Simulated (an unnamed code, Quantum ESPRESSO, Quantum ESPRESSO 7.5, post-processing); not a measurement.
**Charging 1T-TiSSe, 1 layer**

Wanted: the capacitance of 1T-TiSSe, 1 layer by the effective screening medium.

Method: plane-wave DFT, PBE, GBRV ultrasoft pseudopotentials (geometry by the unnamed code with PAW datasets; geometry under PBE), in Quantum ESPRESSO 7.5.

This is a report of a sequence of runs, with most program output left out.

**1. The structure**

The cell holds 3 atoms: 1 Se, 1 Ti and 1 S. Its edges and angles: a = 3.475 Å, b = 3.475 Å, c = 19.255 Å, α = 90.0°, β = 90.0°, γ = 120.0°. It derives from TiSSe. Vacuum lies along c.

This sheet is a model structure: its symmetry is held, and its stability is not tested here.

**2. Relaxation with the unnamed code**

A relaxation in the unnamed code fixes the structure of this slab for the runs on it.

Contents of input.yaml:

```yaml
crystal:
  lattice:
    - [3.475, 0.0, 0.0]
    - [-1.7375, 3.0094382782, 0.0]
    - [0.0, 0.0, 19.2548114502]
  atoms:
    - { symbol: Se, position: [0.6666666667, 0.3333333333, 0.4154805681] }
    - { symbol: Ti, position: [0.0, 0.0, 0.5061870938] }
    - { symbol: S, position: [0.3333333333, 0.6666666667, 0.5845194319] }
kpoints:
  mp_grid: { grid: [12, 12, 1] }
hamiltonian:
  xc: pbe
scf:
  occupations: { method: fermi_dirac, width: 0.05 }
  convergence: { dr2_threshold: 1.0e-08 }
efield:
  axis: 3
  dipole_correction: true
  ramp_position: 0.97
  ramp_width: 0.04
relax:
  f_tol: 0.01
  cell: { fix: [c, alpha, beta] }
output:
  write_potential: true
  write_density: true
  volumetric_format: npy
```

Run with:

```bash
> dft run input.yaml --threads 4 --pin off --max-ram 8192MiB --backend cpu --events-out ev --progress --plain --runs-dir out
```

Wall time 9.5 s (4 threads of Arm Neoverse V2, shared host); peak memory 0.51 GiB; 36 s of CPU time.

The steps of the relaxation:

```
step  energy less that of the first step (eV)  largest force component (eV/Å)  pressure (GPa)  volume (Å³)
   1                                   0.0000                          1.5916           -2.25       201.36
   2                                  -0.1843                          0.8117            0.78       201.47
   3                                  -0.2169                          0.1675           -0.12       201.47
   4                                  -0.2185                          0.0578           -0.02       201.49
   5                                  -0.2186                          0.0014            0.00       201.61
  6*                                  -0.2186                          0.0014            0.00       201.61
```

Relaxation steps marked * repeat the geometry before them on a plane-wave basis chosen anew for their cell, so energy and pressure can jump there.

```
cell as run  before  after  change
      a (Å)   3.475  3.477  +0.1 %
      b (Å)   3.475  3.477  +0.1 %
```

The atoms that moved most (Å, along periodic axes as changes of fractional coordinates times the final cell, across vacuum about the mean position):

```
atom     dx     dy      dz  length
  S3  0.000  0.000  -0.155   0.155
 Se1  0.000  0.000   0.139   0.139
 Ti2  0.000  0.000   0.017   0.017
```

Final coordinates:

```
Se Ti S
1.0
     3.47712    0.00000    0.00000
    -1.73856    3.01128    0.00000
     0.00000    0.00000   19.25481
Se Ti S
1 1 1
Direct
  0.66667 0.33333 0.42268
  0.00000 0.00000 0.50705
  0.33333 0.66667 0.57646
```

This step gave:

* free energy: -8874.4682 eV
* energy at zero smearing: -8874.4657 eV
* smearing term TS: 0.004853 eV
* Fermi energy: -1.122 eV
* symmetry operations: 6
* work function of the upper face: 5.494 eV
* work function of the lower face: 5.437 eV
* dipole along the normal: -0.003335 e·Å

**3. Ground state: charge -0.0314 e**

ESM with bc3 puts vacuum below and a metal electrode at the cell's upper end, z = c/2, which holds the counter charge and sets the zero of potential. tot_charge counts missing electrons, so a negative value adds electrons. The energies and forces that the log prints for charged cells are not used here.

Level of this step: plane-wave DFT, PBE, GBRV ultrasoft pseudopotentials (Quantum ESPRESSO 7.5).

Contents of q0.in:

```
&control
  prefix = 'q0'
  outdir = './out'
  pseudo_dir = './pseudo'
  calculation = 'scf'
  tprnfor = .true.
/
&system
  ibrav = 0
  nat = 3
  ntyp = 3
  ecutwfc = 40
  ecutrho = 200
  occupations = 'smearing'
  smearing = 'fd'
  degauss = 0.004
  assume_isolated = 'esm'
  esm_bc = 'bc3'
  tot_charge = -0.0314
/
&electrons
  conv_thr = 1e-08
  mixing_beta = 0.4
  electron_maxstep = 120
  mixing_mode = 'local-TF'
/
ATOMIC_SPECIES
  Se  78.9710  se_pbe_v1.uspp.F.UPF
  Ti  47.8670  ti_pbe_v1.4.uspp.F.UPF
  S   32.0600  s_pbe_v1.4.uspp.F.UPF
CELL_PARAMETERS angstrom
  3.47712380629144 0.00000000000000 0.00000000000000
  -1.73856190314572 3.01127754835202 -0.00000000000000
  0.00000000000000 0.00000000000000 19.25481145020000
ATOMIC_POSITIONS crystal
  Se  0.666666666667 0.333333333333 -0.024958118639
  Ti  0.000000000000 0.000000000000 0.059412200463
  S   0.333333333333 0.666666666667 0.128828260664
K_POINTS automatic
  30 30 1 0 0 0
```

Run with:

```bash
> OMP_NUM_THREADS=1 mpirun -n 4 pw.x -nk 4 -in q0.in > q0.out
```

Read from the output:

```
Fermi energy                                                   : -2.119 eV
vacuum line at the lower end of the cell, over the Fermi level : 5.385 eV
slope of the potential above                                   : -0.5424 eV/Å
vacuum line at the upper end of the cell, over the Fermi level : 2.119 eV
```

Electrostatic potential energy of an electron; zero at the Fermi level. Table of potential energy, planar mean by z:

```
z (Å)  potential energy, planar mean (eV)
 -9.5                                5.38
 -9.0                                5.38
 -8.5                                5.38
 -8.0                                5.38
 -7.5                                5.38
 -7.0                                5.38
 -6.5                                5.38
 -6.0                                5.38
 -5.5                                5.38
 -5.0                                5.38
 -4.5                                5.38
 -4.0                                5.38
 -3.5                                5.38
 -3.0                                5.36
 -2.5                                5.27
 -2.0                                4.87
 -1.5                                3.07
 -1.0                               -4.63
 -0.5                               -13.9
  0.0                               -7.69
  0.5                               -5.26
  1.0                               -13.1
  1.5                               -10.5
  2.0                               -7.72
  2.5                               -11.0
  3.0                               -2.75
  3.5                                3.56
  4.0                                4.76
  4.5                                4.81
  5.0                                4.61
  5.5                                4.35
  6.0                                4.09
  6.5                                3.82
  7.0                                3.54
  7.5                                3.27
  8.0                                3.00
  8.5                                2.73
  9.0                                2.46
  9.5                                2.19
```

The run needed 25 iterations to bring the estimated error under 1e-08 Ry.

Inside the slab this potential holds the local part of the pseudopotentials, which can be repulsive at the nuclei; only its value in the vacuum has a meaning of its own.

Gauss's law asks for a slope of 180.95 q/A = -0.543 eV/Å in the gap; the run gives -0.542.

**4. SCF with pw.x: charge -0.0157 e**

The charge is stepped; where the run before has converged, its density is the start.

q1.in, as its differences from the input of step 3:

```diff
@@ -1,3 +1,3 @@
 &control
-  prefix = 'q0'
+  prefix = 'q1'
   outdir = './out'
@@ -18,3 +18,3 @@
   esm_bc = 'bc3'
-  tot_charge = -0.0314
+  tot_charge = -0.0157
 /
@@ -25,2 +25,3 @@
   mixing_mode = 'local-TF'
+  startingpot = 'file'
 /
```

Run with:

```bash
> cp -r out/q0.save out/q1.save
> OMP_NUM_THREADS=1 mpirun -n 4 pw.x -nk 4 -in q1.in > q1.out
```

This step gave:

* Fermi energy: -3.791 eV
* vacuum line at the lower end of the cell, over the Fermi level: 5.399 eV
* slope of the potential above: -0.2712 eV/Å
* vacuum line at the upper end of the cell, over the Fermi level: 3.791 eV

The electrode's potential over the Fermi level goes from 2.119 to 3.791 eV, the far face's from 5.385 to 5.399 eV.

**5. Self-consistent run**

q2.in, as its differences from the input of step 4:

```diff
@@ -1,3 +1,3 @@
 &control
-  prefix = 'q1'
+  prefix = 'q2'
   outdir = './out'
@@ -18,3 +18,3 @@
   esm_bc = 'bc3'
-  tot_charge = -0.0157
+  tot_charge = 0.0
 /
```

Run with:

```bash
> cp -r out/q1.save out/q2.save
> OMP_NUM_THREADS=1 mpirun -n 4 pw.x -nk 4 -in q2.in > q2.out
```

Numbers from this step:

- Fermi energy: -5.48 eV
- vacuum line at the lower end of the cell, over the Fermi level: 5.419 eV
- slope of the potential above: 4.47e-5 eV/Å
- vacuum line at the upper end of the cell, over the Fermi level: 5.480 eV

The run needed 28 iterations to bring the estimated error under 1e-08 Ry.

The electrode's potential over the Fermi level goes from 3.791 to 5.480 eV, the far face's from 5.399 to 5.419 eV.

**6. Self-consistent run: charge 0.0157 e**

q3.in, as its differences from the input of step 5:

```diff
@@ -1,3 +1,3 @@
 &control
-  prefix = 'q2'
+  prefix = 'q3'
   outdir = './out'
@@ -18,3 +18,3 @@
   esm_bc = 'bc3'
-  tot_charge = 0.0
+  tot_charge = 0.0157
 /
```

Run with:

```bash
> cp -r out/q2.save out/q3.save
> OMP_NUM_THREADS=1 mpirun -n 4 pw.x -nk 4 -in q3.in > q3.out
```

This step gave:

| Item | Value |
| --- | --- |
| Fermi energy | -7.178 eV |
| vacuum line at the lower end of the cell, over the Fermi level | 5.440 eV |
| slope of the potential above | 0.2713 eV/Å |
| vacuum line at the upper end of the cell, over the Fermi level | 7.178 eV |

The electrode's potential over the Fermi level goes from 5.480 to 7.178 eV, the far face's from 5.419 to 5.440 eV.

**7. Self-consistent run: charge 0.0314 e**

q4.in, as its differences from the input of step 6:

```diff
@@ -1,3 +1,3 @@
 &control
-  prefix = 'q3'
+  prefix = 'q4'
   outdir = './out'
@@ -18,3 +18,3 @@
   esm_bc = 'bc3'
-  tot_charge = 0.0157
+  tot_charge = 0.0314
 /
```

Run with:

```bash
> cp -r out/q3.save out/q4.save
> OMP_NUM_THREADS=1 mpirun -n 4 pw.x -nk 4 -in q4.in > q4.out
```

This step gave:

- Fermi energy: -8.891 eV
- vacuum line at the lower end of the cell, over the Fermi level: 5.472 eV
- slope of the potential above: 0.5425 eV/Å
- vacuum line at the upper end of the cell, over the Fermi level: 8.891 eV

The electrode's potential over the Fermi level goes from 7.178 to 8.891 eV, the far face's from 5.440 to 5.472 eV.

**8. Self-consistent run: charge 0.0627 e**

q5.in, as its differences from the input of step 7:

```diff
@@ -1,3 +1,3 @@
 &control
-  prefix = 'q4'
+  prefix = 'q5'
   outdir = './out'
@@ -18,3 +18,3 @@
   esm_bc = 'bc3'
-  tot_charge = 0.0314
+  tot_charge = 0.0627
 /
```

Run with:

```bash
> cp -r out/q4.save out/q5.save
> OMP_NUM_THREADS=1 mpirun -n 4 pw.x -nk 4 -in q5.in > q5.out
```

This step gave:

- Fermi energy: -12.36 eV
- vacuum line at the lower end of the cell, over the Fermi level: 5.564 eV
- slope of the potential above: 1.083 eV/Å
- vacuum line at the upper end of the cell, over the Fermi level: 12.36 eV

The electrode's potential over the Fermi level goes from 8.891 to 12.363 eV, the far face's from 5.472 to 5.564 eV.

Gauss's law asks for a slope of 180.95 q/A = 1.084 eV/Å in the gap; the run gives 1.083.

Each curve counts from the Fermi level of its own run.

The potential energy (potential at -0.0314 e) oscillates, so the rows of the table below give means over windows of 1 Å about each position, cut where the curve ends. Its maxima inside the range that stand out by 2 % of the span (Å: eV): 0.3: -3.98, 1.8: -6.91, 4.3: 4.84. Its minima: -0.4: -14.0, 1.2: -13.9, 2.5: -11.2.

The runs together. Potential energy against z; means over each step:

```
z (Å)  potential at -0.0314 e (eV)  potential at -0.0157 e (eV)  potential at 0 e (eV)  potential at 0.0157 e (eV)  potential at 0.0314 e (eV)  potential at 0.0627 e (eV)
   -9                         5.38                         5.40                   5.42                        5.44                        5.47                        5.56
   -8                         5.38                         5.40                   5.42                        5.44                        5.47                        5.56
   -7                         5.38                         5.40                   5.42                        5.44                        5.47                        5.56
   -6                         5.38                         5.40                   5.42                        5.44                        5.47                        5.56
   -5                         5.38                         5.40                   5.42                        5.44                        5.47                        5.56
   -4                         5.38                         5.40                   5.42                        5.44                        5.47                        5.56
   -3                         5.35                         5.36                   5.38                        5.40                        5.43                        5.53
   -2                         4.65                         4.67                   4.69                        4.71                        4.74                        4.83
   -1                        -5.10                        -5.09                  -5.07                       -5.05                       -5.03                       -4.95
    0                        -8.41                        -8.41                  -8.39                       -8.38                       -8.36                       -8.28
    1                        -11.1                        -11.1                  -11.0                       -11.0                       -11.0                       -10.9
    2                        -8.97                        -8.95                  -8.93                       -8.90                       -8.87                       -8.76
    3                        -3.22                        -3.17                  -3.12                       -3.06                       -3.00                       -2.83
    4                         4.58                         4.76                   4.95                        5.15                        5.36                        5.84
    5                         4.60                         5.02                   5.46                        5.90                        6.36                        7.34
    6                         4.08                         4.77                   5.48                        6.19                        6.92                        8.43
    7                         3.54                         4.50                   5.48                        6.47                        7.46                        9.52
    8                         3.00                         4.23                   5.48                        6.74                        8.01                        10.6
    9                         2.46                         3.96                   5.48                        7.01                        8.55                        11.7
```

**9. Potential against charge, and the capacitance**

Read from the output:

* mean capacitance (straight-line fit): 1.406 μF/cm²
* effective gap ε₀/C: 6.298 Å

Electrode's potential less the Fermi level against charge of the slab:

```
charge of the slab (1e13 e/cm²)  electrode's potential less the Fermi level (eV)
                          -3.00                                             2.12
                          -1.50                                             3.79
                           0.00                                             5.48
                           1.50                                             7.18
                           3.00                                             8.89
                           5.99                                             12.4
```

Table of differential capacitance by charge of the slab:

```
charge of the slab (1e13 e/cm²)  differential capacitance (μF/cm²)
                          -2.25                               1.44
                          -0.75                               1.42
                           0.75                               1.41
                           2.25                               1.40
                           4.49                               1.38
```

(Continued in part 2 of 2.)

[Logs are printed without paths, hosts, clocks, repeated set-up lines and the standing remarks that a program may print on its own settings, such as how far it seeks lower states.]

[Hosts, paths, dates, database ids (printed as entryN), source tags and the programs' standing remarks are cut or masked in the printed files.]

[Maps of the electrostatic potential energy from the unnamed code leave out the sawtooth potential of an applied field or a dipole correction, so their vacuum need not be flat; planar profiles and work functions include it.]
